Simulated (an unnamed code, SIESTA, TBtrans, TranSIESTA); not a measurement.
## Transport through 5 layers of Mo in W(100), on the host's in-plane sites

Aim: how much does the transmission of 5 layers of Mo in W(100), on the host's in-plane sites hang on the level of theory, and what does each level cost? The current runs along the third cell vector; the first and last atoms are layers of the leads.

Method: PBE, numerical atomic orbitals (DZP), PseudoDojo norm-conserving files converted to PSML; other levels are named step by step, in the first sound run; inputs show where later runs differ, in SIESTA 5.4.2, TranSIESTA 5.4.2, TBtrans 5.4.2 and the unnamed code.

## 1. The starting structure

The cell holds 18 atoms: 13 W and 5 Mo. Its edges and angles: a = 3.180 Å, b = 3.180 Å, c = 28.471 Å, α = 90.0°, β = 90.0°, γ = 90.0°. Regions: left electrode layer, 4 atoms (4 W); scattering region, 10 atoms (5 W and 5 Mo); right electrode layer, 4 atoms (4 W). The structure's axis is c.

Structure file:

```xyz
18
Lattice="3.1800 0.0000 0.0000 0.0000 3.1800 0.0000 0.0000 0.0000 28.4709" Properties=species:S:1:pos:R:3 pbc="T T T"
W     0.0000    0.0000    0.7950
W     1.5900    1.5900    2.3850
W     0.0000    0.0000    3.9750
W     1.5900    1.5900    5.5650
W     0.0000    0.0000    7.1550
W     1.5900    1.5900    8.7450
Mo    0.0000    0.0000   10.3201
Mo    1.5900    1.5900   11.8803
Mo    0.0000    0.0000   13.4405
Mo    1.5900    1.5900   15.0007
Mo    0.0000    0.0000   16.5608
W     1.5900    1.5900   18.1359
W     0.0000    0.0000   19.7259
W     1.5900    1.5900   21.3159
W     0.0000    0.0000   22.9059
W     1.5900    1.5900   24.4959
W     0.0000    0.0000   26.0859
W     1.5900    1.5900   27.6759
```

## 2. One principal layer of the lead

First the electrode alone: a periodic run of one principal layer, saved for the self-energies. Its Fermi level is the reference for all that follows.

ELEC.fdf

```
SystemLabel ELEC
NumberOfAtoms 4
NumberOfSpecies 2
%block ChemicalSpeciesLabel
  1 74 W
  2 42 Mo
%endblock ChemicalSpeciesLabel
LatticeConstant 1.0 Ang
%block LatticeVectors
  3.180000 0.000000 0.000000
  0.000000 3.180000 0.000000
  0.000000 0.000000 6.360000
%endblock LatticeVectors
AtomicCoordinatesFormat Ang
%block AtomicCoordinatesAndAtomicSpecies
  0.000000 0.000000 0.795000 1
  1.590000 1.590000 2.385000 1
  0.000000 0.000000 3.975000 1
  1.590000 1.590000 5.565000 1
%endblock AtomicCoordinatesAndAtomicSpecies
XC.Functional GGA
XC.Authors PBE
PAO.BasisSize DZP
PAO.EnergyShift 0.01 Ry
PAO.SplitNorm 0.15
Mesh.Cutoff 300 Ry
ElectronicTemperature 300 K
Spin non-polarized
MaxSCFIterations 200
SCF.MustConverge true
SCF.DM.Tolerance 0.0001
SCF.H.Tolerance 0.001 eV
SCF.Mixer.Method Pulay
SCF.Mixer.Weight 0.05
SCF.Mixer.History 10
WriteMullikenPop 1
%block kgrid.MonkhorstPack
  8 0 0 0.0
  0 8 0 0.0
  0 0 16 0.0
%endblock kgrid.MonkhorstPack
Diag.ParallelOverK true
TS.HS.Save true
TS.DE.Save true
```

On the command line:

```console
OMP_NUM_THREADS=1 mpirun -n 4 siesta ELEC.fdf > dzp.lead.out
```

The log of the run:

```text
[set-up: chosen lines alone; mixer, timer, moment and ruler lines and repeats of a warning are left out throughout]
                           *  WELCOME TO SIESTA  *
reinit: Reading from file ELEC.fdf
reinit: System Label: ELEC
Semicore shell(s) with  8 electrons included in the valence for W
Semicore shell(s) with  8 electrons included in the valence for Mo
%block PAO.Basis                 # Define Basis set
# WARNING: This information might be incomplete!
W                     5                    # Species label, number of l-shells
 n=5   0   1                         # n, l, Nzeta
   2.777
   1.000
 n=6   0   2                         # n, l, Nzeta
   6.681      4.937
   1.000      1.000
 n=5   1   1                         # n, l, Nzeta
   3.293
   1.000
 n=6   1   1                         # n, l, Nzeta
   6.681
   1.000
 n=5   2   2                         # n, l, Nzeta
   5.647      3.913
   1.000      1.000
Mo                    5                    # Species label, number of l-shells
 n=4   0   1                         # n, l, Nzeta
   2.931
   1.000
 n=5   0   2                         # n, l, Nzeta
   7.780      5.825
   1.000      1.000
 n=4   1   1                         # n, l, Nzeta
   3.346
   1.000
 n=5   1   1                         # n, l, Nzeta
   7.780
   1.000
 n=4   2   2                         # n, l, Nzeta
   5.681      3.889
   1.000      1.000
%endblock PAO.Basis
siesta: System type = bulk
initatomlists: Number of atoms, orbitals, and projectors:      4    76   128
redata: Spin configuration                          = none
redata: Mesh Cutoff                                 =   300.0000 Ry
redata: Max. number of SCF Iter                     =      200
Total number of electrons:    56.000000
siesta: k-grid: Number of k-points = 552
Attempting to read DM from file... Failed...
InitMesh: MESH = 36 x 36 x 72 = 93312
InitMesh: Mesh cutoff (required, used) =   300.000   354.203 Ry
[...]
iscf     Eharris(eV)        E_KS(eV)     FreeEng(eV)     dDmax    Ef(eV) dHmax(eV)
   scf:    1    -8237.980318    -8250.429054    -8250.434503  1.042018 -1.916821  5.310573
   scf:    2    -8251.131238    -8250.782731    -8250.788325  0.024526 -1.990809  4.900711
   scf:    3    -8254.076432    -8252.821178    -8252.827722  0.252686 -2.903565  0.051881
   scf:    4    -8252.821133    -8252.821765    -8252.828299  0.008638 -2.871505  0.130220
   scf:    5    -8252.823413    -8252.822672    -8252.829188  0.009992 -2.898932  0.016207
   scf:    6    -8252.822678    -8252.822675    -8252.829191  0.000231 -2.899549  0.014236
   scf:    7    -8252.822702    -8252.822692    -8252.829206  0.000664 -2.903744  0.000434
mix: Pulay -- inversion failed, > SVD [rank/size] 3 / 6
   scf:    8    -8252.822692    -8252.822692    -8252.829206  0.000024 -2.903667  0.000176
SCF Convergence by DM+H criterion
max |DM_out - DM_in|         :     0.0000240705
max |H_out - H_in|      (eV) :     0.0001758692
SCF cycle converged after 8 iterations
[...]
siesta: E_KS(eV) =            -8252.8227
[...]
Max    0.000000    constrained
[...]
siesta: Final energy (eV):
siesta:  Band Struct. =   -1764.155990
siesta:       Kinetic =    2203.807089
siesta:       Hartree =     878.227386
siesta:         Edftu =       0.000000
siesta:       Eso     =       0.000000
siesta:    Ext. field =       0.000000
siesta:         Exch. =   -1679.857785
siesta:         Corr. =    -122.058382
siesta:     Bulk bias =       0.000000
siesta:   Exch.-corr. =   -1801.916167
siesta:  Ion-electron =   -4484.755586
siesta:       Ion-ion =   -5048.185414
siesta:       Ekinion =       0.000000
siesta: D3 dispersion =       0.000000
siesta:         Total =   -8252.822692
siesta:         Fermi =      -2.903667
[...]
WARNING: BASIS_ENTHALPY and BASIS_HARRIS_ENTHALPY files are deprecated. They will be removed in future releases.
[...]
Mulliken Atomic Populations:
Atom #   charge [q] valence [e]  Species
     1    -0.000000   14.000000  W
     2    -0.000000   14.000000  W
     3     0.000000   14.000000  W
     4     0.000000   14.000000  W
--------------------
 Total     0.000000
[...]
Job completed
Job completed
```

Run time: 14 s. Hardware: 4 MPI ranks of Arm Neoverse V1, shared host; peak memory 0.73 GiB.

Numbers from this step:

```
free energy                                    : -8252.8292 eV
Fermi energy                                   : -2.904 eV
orbitals                                       : 76
largest coupling past the next principal layer : 0 eV
```

SIESTA lists orbital radii in bohr. The longest on the lead's atoms, 6.68 bohr, is 3.54 Å, so two such orbitals overlap up to 7.07 Å; the nearest atoms of layers two apart are 8.26 Å apart. The projectors of the pseudopotentials let the Hamiltonian reach a little farther than the overlap.

The open system couples each principal layer to its neighbours alone. The stored Hamiltonian has no element past the next layer.

(Continued in part 2 of 5.)

[Logs are printed without paths, hosts, clocks, repeated set-up lines and the standing remarks that a program may print on its own settings, such as how far it seeks lower states.]

[Hosts, paths, dates, database ids (printed as entryN), source tags and the programs' standing remarks are cut or masked in the printed files.]

[The hand estimate by Mott's formula is printed only where it lies within 25 % of the full integral.]
